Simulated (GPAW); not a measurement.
### HfGe2N4 monolayer: simulated STM images

The cell holds 7 atoms: 4 N, 2 Ge and 1 Hf. Its edges and angles: a = 3.115 Å, b = 3.115 Å, c = 21.451 Å, α = 90.0°, β = 90.0°, γ = 120.0°. Vacuum lies along c.

```xyz
7
Lattice="3.1146 0.0000 0.0000 -1.5573 2.6973 0.0000 0.0000 0.0000 21.4515" Properties=species:S:1:pos:R:3
N     0.0000    0.0000    7.0000
Ge    0.0000    1.7982    7.6084
N     0.0000    1.7982    9.4935
Hf    0.0000    0.0000   10.7257
N     0.0000    1.7982   11.9579
Ge    0.0000    1.7982   13.8431
N     0.0000    0.0000   14.4515
```

```yaml
method: GPAW, PAW setups; slab in vacuum (and 1 further level or step)
program: GPAW 26.7.0
settings_of_one_run: mode pw, cutoff 500 eV, PBE, k mesh (12, 12), fermi-dirac smearing, smearing width 0.05 eV, nbands 200, dipole on, probe 4.8 Å, height 3.5 Å, vac 7 Å, STM (-1.5, 2) V
cost: 2 runs, 11 min in all on 1 thread of AMD EPYC 9B45 (Zen 5), shared host (the runs of this entry)
notes: The levels nearest the Fermi level on the mesh lie 1.69 eV apart, so the slab is gapped there: the smearing puts the Fermi level inside the gap, and from either face the ionisation energy is the work function plus 0.88 eV. Both are Kohn-Sham levels on the mesh, and semilocal gaps are too small, so the affinity tends to come out too large and the ionisation energy too small. The images are of Tersoff-Hamann type: an s-wave tip, no tip-sample forces, heights closer than in a microscope. The layer’s cell and atoms come from the relaxation; spin-orbit coupling and temperature are left out.
work_function_upper_and_lower_face_fermi_level_placed_in_the_gap_by_the_smearing: 6.009 and 6.003 eV
ionisation_energy_from_the_upper_face_highest_filled_level_on_the_mesh: 6.89 eV
electron_affinity_from_the_upper_face_lowest_empty_kohn_sham_level_on_the_mesh: 5.19 eV
dipole_along_the_normal: 9.7e-4 e Å, near the numerical noise
corrugation_at_minus_1p5_v: 0.229 Å
corrugation_at_2_v: 0.101 Å as printed, 0.070 Å or less without short-wave noise
```

At 2 V GPAW's map carries short-wave noise, which can't be real at this height: without waves under 1.5 Å it spans 0.070 Å against 0.10 Å printed. The reading below uses the filtered value, which may still be too high. The corrugation at constant current is largest at -1.5 V, where the tip height varies by 0.23 Å over the cell. Negative sample bias images filled states, positive bias empty ones.

[Logs are printed without paths, hosts, clocks, repeated set-up lines and the standing remarks that a program may print on its own settings, such as how far it seeks lower states.]

[Hosts, paths, dates, database ids (printed as entryN), source tags and the programs' standing remarks are cut or masked in the printed files.]
